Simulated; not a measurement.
## Phonons of Ti2W in the C11b ordering

Question: is the lattice of Ti2W in the C11b ordering stable, and if so, what are its coupling constant and resistivity?

Main program and level: unnamed code; DFT PBE, scalar-relativistic, plane waves, PAW.

The structure was built from a prototype and need not be the compound's stable phase.

### 1. The structure

Symmetry: I4/mmm, No. 139, tetragonal system. Conventional cell: a = 3.241 Å, b = 3.241 Å, c = 9.724 Å, α = 90.00°, β = 90.00°, γ = 90.00°. Nearest to W lie 8 Ti at 2.81 Å. Nearest to Ti lie 4 Ti at 2.81 Å and 4 W at 2.81 Å. Farther neighbours are not listed.

### 2. Rough relaxation

The start is far from rest, so a relaxation with loose thresholds does the first part.

input.yaml reads:

```yaml
crystal:
  lattice:
    - [3.24137, 0.0, 0.0]
    - [0.0, 3.24137, 0.0]
    - [1.62069, 1.62069, 4.86206]
  atoms:
    - { symbol: W, position: [0.0, 0.0, 0.0] }
    - { symbol: Ti, position: [0.66666667, 0.66666667, 0.66666667] }
    - { symbol: Ti, position: [0.33333333, 0.33333333, 0.33333333] }
kpoints:
  mp_grid: { grid: [6, 6, 6] }
hamiltonian:
  xc: pbe
scf:
  occupations: { method: gaussian, width: 0.1 }
output:
  forces: true
  stress: true
  eigenvalues: true
relax:
  adjacent_minimum: "off"
  f_tol: 0.05
  max_steps: 80
  cell: { stress_tol: 0.5 }
```

Launch:

```bash
$ dft run input.yaml --threads 4 --pin off --max-ram 8192MiB --backend cpu --events-out ev --progress --plain --runs-dir out
```

Numbers of over 12 decimals in the logs are rounded to 6 here.

What it wrote:

```text
The last accepted step is kept in <dir> (removed where the run ends without a failure and the disk answers)
Engine: dft, x86_64-unknown-linux-gnu
Pseudopotentials: kind: paw
Pseudopotential: W, paw, valence charge 14, recommended cutoff 420 eV (normal), W.paw
Pseudopotential: Ti, paw, valence charge 12, recommended cutoff 420 eV (normal), Ti.paw
Functional definition: PBE
  parameter kappa = 0.804
  parameter beta = 0.066725
  exchange = pbe_x(kappa = kappa, mu = beta*pi^2/3)
  correlation = pbe_c(beta = beta)
Crystal: 3 atoms, lattice volume = 51.083 Å³
Basis set: ecut = 420 eV, 989 PW (Γ), exchange–correlation on 48×48×72 points (8 copies of the dense FFT grid, shifted against one another)
Bands: 23, of which v1, the nominal top of the filled ones, is band 19 counted from 1 (18 counted from 0)
Symmetry: 16 space group operations
Space group: I4/mmm (ITA 139), of the structure as read, at distance tolerance 3.7e-5 Å
k-points: 30 of 216
Non-local potential: W, projectors of the file, l = 0: 3, l = 1: 2, l = 2: 2, l = 3: 1
Non-local potential: Ti, projectors of the file, l = 0: 3, l = 1: 2, l = 2: 3, l = 3: 1
PAW form: soft (Blöchl's): semilocal exchange-correlation on the pseudo side does not see the compensation charge
PAW one-centre angular grid: W, 590 points (default); XC on 64 Gauss nodes
PAW one-centre angular grid: Ti, 590 points (default); XC on 64 Gauss nodes
Initial density: superposition of atomic densities (neutral atoms: chi_scale 0, normalization atom), corrected by the library's trained network
Initial wavefunctions: pseudopotential atomic-orbital guess
Functional: x = pbe(κ = 0.804, μ = 0.219515), c = pbe(β = 0.066725)
SCF iter   1: F=—  HF=-15383.811363 eV  |F-HF|=—  |Δ(HF+E_count)|=         —  Δρ=6.01e-3  dr2=1.79e-2  ethr=1.77e-3  ⟨swp⟩=4.1  Hψ=2467  notcnv=0
preconditioner: auto → Kerker (q_TF=auto, 2.597 Å⁻¹)  [metal: Δε(μ)=0.014 eV  Ē_g=3.161 eV  σ=0.100 eV  W_gap=0.08  n_scr=12 (ndim 8)  ℏωp=19.4 eV  f_vac=0.000  D(μ)=7.23/eV (n_scr^D=118)]
SCF iter   2: F=—  HF=-15383.809543 eV  |F-HF|=—  |Δ(HF+E_count)|=   1.82e-3  Δρ=3.18e-3  dr2=4.83e-3  ethr=4.70e-5  ⟨swp⟩=1.4  Hψ=964  notcnv=0
SCF iter   3: F=—  HF=-15383.808896 eV  |F-HF|=—  |Δ(HF+E_count)|=   6.48e-4  Δρ=4.19e-4  dr2=6.34e-5  ethr=1.27e-5  ⟨swp⟩=2.5  Hψ=964  notcnv=0
SCF iter   4: F=—  HF=-15383.808876 eV  |F-HF|=—  |Δ(HF+E_count)|=   1.94e-5  Δρ=1.02e-4  dr2=4.37e-6  ethr=1.67e-7  ⟨swp⟩=2.2  Hψ=1061  notcnv=0
SCF iter   5: F=—  HF=-15383.808876 eV  |F-HF|=—  |Δ(HF+E_count)|=   9.93e-8  Δρ=2.00e-5  dr2=3.50e-7  ethr=1.15e-8  ⟨swp⟩=2.3  Hψ=938  notcnv=0
SCF iter   6: F=-15383.808876 eV  HF=-15383.808876 eV  |F-HF|=1.00e-9  |Δ(HF+E_count)|=   2.42e-8  Δρ=3.91e-6  dr2=6.61e-9  ethr=2.63e-10  ⟨swp⟩=5.2  Hψ=2519  notcnv=0
SCF 1 converged in 6 iterations: F = -15383.808876 eV  dr2 = 6.61e-9
  greatest PAW one-centre occupation: 1.000 electrons in one spin orbital (limit 2), on the W atom at site 0 (counted from 0), in its partial waves of l = 0
relax step   1: F+E_penalty+E_count = -15383.80887609 eV  Δ(F+E_penalty+E_count) = +0.000e0 eV  max|allowed force component| = 1.436e0 eV/Å  Δτ_max = 0.0000 Å  P = -5.913 GPa  Ω = 51.083 Å³  (6 SCF iters, dr2 threshold 1.00e-7 eV, accepted)
Crystal: 3 atoms, lattice volume = 47.256 Å³
Basis set: ecut = 420 eV, 955 PW (Γ), exchange–correlation on 48×48×72 points (8 copies of the dense FFT grid, shifted against one another)
Initial density: handed on by an earlier stage of this run
Initial wavefunctions: those handed on with the density
SCF iter   1: F=—  HF=-15384.381317 eV  |F-HF|=—  |Δ(HF+E_count)|=         —  Δρ=4.97e-2  dr2=4.06e0  ethr=3.10e-3  ⟨swp⟩=7.6  Hψ=3581  notcnv=0
preconditioner: auto → Kerker (q_TF=auto, 2.631 Å⁻¹)  [metal: Δε(μ)=0.034 eV  Ē_g=3.715 eV  σ=0.100 eV  W_gap=0.18  n_scr=10 (ndim 8)  ℏωp=20.2 eV  f_vac=0.000  D(μ)=5.05/eV (n_scr^D=62)]
SCF iter   2: F=—  HF=-15383.981098 eV  |F-HF|=—  |Δ(HF+E_count)|=   4.00e-1  Δρ=2.06e-2  dr2=8.30e-1  ethr=3.10e-3  ⟨swp⟩=2.0  Hψ=1067  notcnv=0
SCF iter   3: F=—  HF=-15383.850801 eV  |F-HF|=—  |Δ(HF+E_count)|=   1.30e-1  Δρ=3.82e-3  dr2=2.25e-2  ethr=2.18e-3  ⟨swp⟩=2.0  Hψ=958  notcnv=0
SCF iter   4: F=—  HF=-15383.846007 eV  |F-HF|=—  |Δ(HF+E_count)|=   4.79e-3  Δρ=6.88e-4  dr2=2.38e-4  ethr=5.93e-5  ⟨swp⟩=2.0  Hψ=1078  notcnv=0
SCF iter   5: F=—  HF=-15383.845964 eV  |F-HF|=—  |Δ(HF+E_count)|=   4.30e-5  Δρ=1.90e-4  dr2=1.46e-5  ethr=6.27e-7  ⟨swp⟩=2.4  Hψ=1047  notcnv=0
SCF iter   6: F=—  HF=-15383.845962 eV  |F-HF|=—  |Δ(HF+E_count)|=   1.71e-6  Δρ=4.40e-5  dr2=8.53e-7  ethr=3.85e-8  ⟨swp⟩=2.3  Hψ=955  notcnv=0
SCF iter   7: F=-15383.845962 eV  HF=-15383.845962 eV  |F-HF|=2.59e-8  |Δ(HF+E_count)|=   1.26e-7  Δρ=1.04e-5  dr2=4.12e-8  ethr=7.89e-10  ⟨swp⟩=6.7  Hψ=2997  notcnv=0
the search or the solves at the SCF's close seem to have found levels that the self-consistency loop had missed (the run counts 1). By its estimate they hold under 1e-12 electrons; where the run keeps them, the occupations were computed again with them
SCF 2 converged in 7 iterations: F = -15383.845962 eV  dr2 = 4.12e-8
relax step   2: F+E_penalty+E_count = -15383.84596218 eV  Δ(F+E_penalty+E_count) = -3.709e-2 eV  max|allowed force component| = 1.385e0 eV/Å  Δτ_max = 0.1901 Å  P = +13.235 GPa  Ω = 47.256 Å³  energy of the carried Pulay correction = +7.185e-4 eV  (7 SCF iters, dr2 threshold 3.00e-7 eV, accepted)
Crystal: 3 atoms, lattice volume = 51.555 Å³
iter 1 solved again at ethr=9.50e-4 eV; its pass at ethr=3.10e-3 eV (dr2=3.61e-1 eV) is discarded
SCF iter   1: F=—  HF=-15384.064081 eV  |F-HF|=—  |Δ(HF+E_count)|=         —  Δρ=1.36e-2  dr2=3.57e-1  ethr=9.50e-4  ⟨swp⟩=1.0  Hψ=4185  notcnv=0
preconditioner: auto → Kerker (q_TF=auto, 2.593 Å⁻¹)  [metal: Δε(μ)=0.033 eV  Ē_g=3.147 eV  σ=0.100 eV  W_gap=0.18  n_scr=12 (ndim 8)  ℏωp=19.4 eV  f_vac=0.000  D(μ)=5.55/eV (n_scr^D=78)]
SCF iter   2: F=—  HF=-15384.032373 eV  |F-HF|=—  |Δ(HF+E_count)|=   3.17e-2  Δρ=5.91e-3  dr2=6.74e-2  ethr=9.39e-4  ⟨swp⟩=1.6  Hψ=720  notcnv=0
SCF iter   3: F=—  HF=-15384.021813 eV  |F-HF|=—  |Δ(HF+E_count)|=   1.06e-2  Δρ=1.39e-3  dr2=3.15e-3  ethr=1.77e-4  ⟨swp⟩=2.1  Hψ=928  notcnv=0
SCF iter   4: F=—  HF=-15384.021141 eV  |F-HF|=—  |Δ(HF+E_count)|=   6.72e-4  Δρ=2.37e-4  dr2=3.07e-5  ethr=8.30e-6  ⟨swp⟩=2.0  Hψ=894  notcnv=0
SCF iter   5: F=—  HF=-15384.021103 eV  |F-HF|=—  |Δ(HF+E_count)|=   3.82e-5  Δρ=6.46e-5  dr2=1.90e-6  ethr=8.07e-8  ⟨swp⟩=2.0  Hψ=907  notcnv=0
SCF iter   6: F=-15384.021103 eV  HF=-15384.021103 eV  |F-HF|=6.77e-8  |Δ(HF+E_count)|=   1.75e-8  Δρ=1.24e-5  dr2=1.06e-7  ethr=7.89e-10  ⟨swp⟩=6.8  Hψ=3216  notcnv=0
the search or the solves at the SCF's close seem to have found levels that the self-consistency loop had missed (the run counts 1). By its estimate they hold under 1e-12 electrons; where the run keeps them, the occupations were computed again with them
SCF 3 converged in 6 iterations: F = -15384.021103 eV  dr2 = 1.06e-7
relax step   3: F+E_penalty+E_count = -15384.02110304 eV  Δ(F+E_penalty+E_count) = -1.751e-1 eV  max|allowed force component| = 7.379e-2 eV/Å  Δτ_max = 0.0512 Å  P = -3.969 GPa  Ω = 51.555 Å³  energy of the carried Pulay correction = -8.481e-5 eV  (6 SCF iters, dr2 threshold 3.00e-7 eV, accepted)
[...]
relax step   4: F+E_penalty+E_count = -15384.03877343 eV  Δ(F+E_penalty+E_count) = -1.767e-2 eV  max|allowed force component| = 1.080e-1 eV/Å  Δτ_max = 0.0192 Å  P = +0.066 GPa  Ω = 49.954 Å³  energy of the carried Pulay correction = +2.062e-4 eV  (6 SCF iters, dr2 threshold 3.00e-7 eV, accepted)
[...]
relax step   5: F+E_penalty+E_count = -15384.03984894 eV  Δ(F+E_penalty+E_count) = -1.076e-3 eV  max|allowed force component| = 1.912e-3 eV/Å  Δτ_max = 0.0094 Å  P = -0.012 GPa  Ω = 50.084 Å³  energy of the carried Pulay correction = +1.823e-4 eV  (6 SCF iters, dr2 threshold 3.00e-7 eV, accepted)
Initial wavefunctions: pseudopotential atomic-orbital guess (no wavefunctions were taken with the density)
iter 1 solved again at ethr=2.50e-8 eV; its pass at ethr=3.10e-3 eV (dr2=9.50e-6 eV) is discarded
SCF iter   1: F=—  HF=-15384.039677 eV  |F-HF|=—  |Δ(HF+E_count)|=         —  Δρ=3.45e-5  dr2=8.53e-8  ethr=2.50e-8  ⟨swp⟩=4.1  Hψ=4551  notcnv=0
preconditioner: auto → Kerker (q_TF=auto, 2.606 Å⁻¹)  [metal: Δε(μ)=0.036 eV  Ē_g=3.277 eV  σ=0.100 eV  W_gap=0.20  n_scr=10 (ndim 8)  ℏωp=19.6 eV  f_vac=0.000  D(μ)=5.91/eV (n_scr^D=78)]
SCF iter   2: F=—  HF=-15384.039659 eV  |F-HF|=—  |Δ(HF+E_count)|=   1.81e-5  Δρ=1.81e-5  dr2=2.30e-8  ethr=2.24e-10  ⟨swp⟩=2.4  Hψ=1279  notcnv=0
iter 3 did not close the SCF: its close was put off for the readings that it lacked (scf_convergence_deferred on its scf_iter line)
SCF iter   3: F=-15384.039659 eV  HF=-15384.039659 eV  |F-HF|=3.09e-11  |Δ(HF+E_count)|=   1.13e-8  Δρ=1.91e-6  dr2=5.69e-10  ethr=6.06e-11  ⟨swp⟩=2.2  Hψ=1213  notcnv=0
iter 4 did not close the SCF: its close was put off for the readings that it lacked (scf_convergence_deferred on its scf_iter line)
SCF iter   4: F=-15384.039659 eV  HF=-15384.039659 eV  |F-HF|=3.64e-12  |Δ(HF+E_count)|=  1.95e-10  Δρ=3.92e-7  dr2=3.98e-11  ethr=1.50e-12  ⟨swp⟩=2.2  Hψ=870  notcnv=0
iter 5 did not close the SCF: its close was put off for the readings that it lacked (scf_convergence_deferred on its scf_iter line)
SCF iter   5: F=-15384.039659 eV  HF=-15384.039659 eV  |F-HF|=0.00e0  |Δ(HF+E_count)|=  5.46e-12  Δρ=8.95e-8  dr2=3.25e-12  ethr=1.00e-12  ⟨swp⟩=1.0  Hψ=690  notcnv=0
iter 6 did not close the SCF: its close was put off for the readings that it lacked (scf_convergence_deferred on its scf_iter line)
SCF iter   6: F=-15384.039659 eV  HF=-15384.039659 eV  |F-HF|=7.28e-12  |Δ(HF+E_count)|=  5.46e-12  Δρ=1.29e-8  dr2=6.39e-14  ethr=1.00e-12  ⟨swp⟩=1.0  Hψ=690  notcnv=0
SCF iter   7: F=-15384.039659 eV  HF=-15384.039659 eV  |F-HF|=7.28e-12  |Δ(HF+E_count)|=  7.28e-12  Δρ=2.68e-9  dr2=4.78e-15  ethr=1.00e-12  ⟨swp⟩=1.0  Hψ=1500  notcnv=0
SCF 6 converged in 7 iterations: F = -15384.039659 eV  dr2 = 4.78e-15
relax step   6: F+E_penalty+E_count = -15384.03965863 eV  Δ(F+E_penalty+E_count) = +1.903e-4 eV  max|allowed force component| = 1.874e-3 eV/Å  Δτ_max = 0.0000 Å  P = -0.007 GPa  Ω = 50.084 Å³  stress off target by 5.73e-2 GPa  SCF on the basis re-selected at this cell (its energy is not comparable with the rows above)  (7 SCF iters)
basis re-selected at this cell: Δ(F+E_penalty+E_count) = +1.903e-4 eV, ΔP = +0.005 GPa vs the last step (what re-selecting the basis moved, of the pressure what is left beyond the Pulay correction that the steps carried, after the strain that the cell walked since its last selection, with what the two solves' SCF thresholds leave and, on support functions, any second-order correction that the steps lacked; it is no m [...]
SCF converged after 7 iterations
Free energy (F): -15384.039659 eV
Harris-Foulkes:  -15384.039659 eV  (|F-HF|=7.28e-12)
Internal energy: -15384.010090 eV  (E = F + TS)
E sigma→0 (E₀):  -15384.024874 eV
Entropy (-TS):   -0.029568 eV (-9.856 meV/atom)
Fermi energy:    15.962767 eV
--- Per-component energies (eV) ---
  E_band       = -405.875812
  E_kinetic    = 995.726130
  E_local      = -2284.108417  (includes V_loc(G=0)·N_el)
  E_nonlocal   = 17.789223
  E_hartree    = 907.200239
  E_xc         = -461.833372
  E_vxc        = -482.733558  (∫ρ·V_xc dr)
  E_paw        = -10657.922471  (= ΣΔE_a)
  E_vpaw       = -466.949844  (= ΣTr[D̂ρ^β])
  E_aug_tail   = 0.000175  (compensation charges beyond the density's cutoff)
  E_ewald      = -3900.861598
  E_smearing   = -0.029568  (= −TS)
  E_closure    = -0.000000  (closes the sum)
  Σ components = -15384.039659   (vs F -15384.039659, Δ=0.00e0)
--- Forces (eV/Å), atoms counted from 1 ---
  atom   1  W      0.00000000     0.00000000     0.00000000
  atom   2  Ti     0.00000000     0.00000000     0.00187353
  atom   3  Ti    -0.00000000    -0.00000000    -0.00187353
  max |Σ_I F_I| component: 0.00e0 eV/Å
--- Stress (GPa, compression-positive) ---
        0.017498      -0.000000      -0.000000
       -0.000000       0.017498      -0.000000
       -0.000000      -0.000000      -0.057281
  P = ⅓ Tr σ = -0.0074 GPa (-0.074 kbar)
--- Band table (eV; the first three rows and the last of 30) ---
  k-point 0: bands = [... 15 lower, 14.3143, 15.1217, 16.3182, 16.5459, 16.5459, 17.8728, 17.8728, 18.0475]
  k-point 1: bands = [... 15 lower, 13.9164, 15.4524, 16.3886, 16.5027, 16.5027, 17.3043, 17.3043, 18.4856]
  k-point 2: bands = [... 15 lower, 13.2206, 16.2096, 16.4131, 16.4131, 16.5628, 16.9290, 16.9290, 18.1430]
  k-point 29: bands = [... 15 lower, 14.4781, 15.1350, 15.1781, 15.4026, 16.3250, 16.9491, 18.6535, 18.9783]
--- Relaxed structure (5 steps of the walk, 5 accepted, 1 SCFs on fresh bases) ---
  F+E_penalty+E_count = -15384.03965863 eV   max|allowed force component| = 1.874e-3 eV/Å   (the final SCF, on the basis selected at the relaxed cell)
  cell:  # Å, volume = 50.0843 Å³
    - [3.226989, -4.265847575856159e-13, -1.6592705159271578e-6]
    - [-4.265847576711114e-13, 3.226989, -1.659270515927309e-6]
    - [1.613497, 1.613497, 4.809570]
  atoms:
    - { symbol: W, position: [-1.1892807435071235e-19, -1.1892977564905731e-19, 2.378585038683282e-19] }
    - { symbol: Ti, position: [0.653391, 0.653391, 0.693217] }
    - { symbol: Ti, position: [0.346609, 0.346609, 0.306783] }
```

Wall time 2.9 s (4 threads of Intel Xeon Platinum 8488C (Sapphire Rapids), shared host); peak memory 0.45 GiB; 9.7 s of CPU time.

The steps of the relaxation:

| step | energy less that of the first step (eV) | largest force component (eV/Å) | pressure (GPa) | volume (Å³) |
| --- | --- | --- | --- | --- |
| 1 | 0.0000 | 1.4362 | -5.91 | 51.08 |
| 2 | -0.0371 | 1.3847 | 13.24 | 47.26 |
| 3 | -0.2122 | 0.0738 | -3.97 | 51.55 |
| 4 | -0.2299 | 0.1080 | 0.07 | 49.95 |
| 5 | -0.2310 | 0.0019 | -0.01 | 50.08 |
| 6* | -0.2308 | 0.0019 | -0.01 | 50.08 |

Relaxation steps marked * repeat the geometry before them on a plane-wave basis chosen anew for their cell, so energy and pressure can jump there.

The run keeps the 16 symmetry operations that it works with, so distortions that break them were not tested.

| conventional cell, symmetrised | before | after | change |
| --- | --- | --- | --- |
| a (Å) | 3.241 | 3.227 | -0.4 % |
| b (Å) | 3.241 | 3.227 | -0.4 % |
| c (Å) | 9.724 | 9.619 | -1.1 % |
| volume (Å³/atom) | 17.03 | 16.69 | -2.0 % |

The atoms that moved most (Å, as changes of fractional coordinates times the final cell):

| atom | dx | dy | dz | length |
| --- | --- | --- | --- | --- |
| Ti3 | 0.000 | 0.000 | -0.128 | 0.128 |
| Ti2 | 0.000 | 0.000 | 0.128 | 0.128 |

The relaxed structure:

```
W Ti
1.0
     3.22699    0.00000    0.00000
     0.00000    3.22699    0.00000
     1.61350    1.61350    4.80957
W Ti
1 2
Direct
  0.00000 0.00000 0.00000
  0.65339 0.65339 0.69322
  0.34661 0.34661 0.30678
```

Numbers from this step:

| Property | Result |
| --- | --- |
| pressure | -0.007429 GPa |
| volume per atom | 16.69 Å³ |
| metallic on mesh | yes |
| gap on the k-mesh | 0 eV |

The largest force is now 0.0019 eV/Å and the largest stress component 0.057 GPa.

[end of part 1 of 4]

[Logs are printed without paths, hosts, clocks, repeated set-up lines and the standing remarks that a program may print on its own settings, such as how far it seeks lower states.]

[Hosts, paths, dates, database ids (printed as entryN), source tags and the programs' standing remarks are cut or masked in the printed files.]
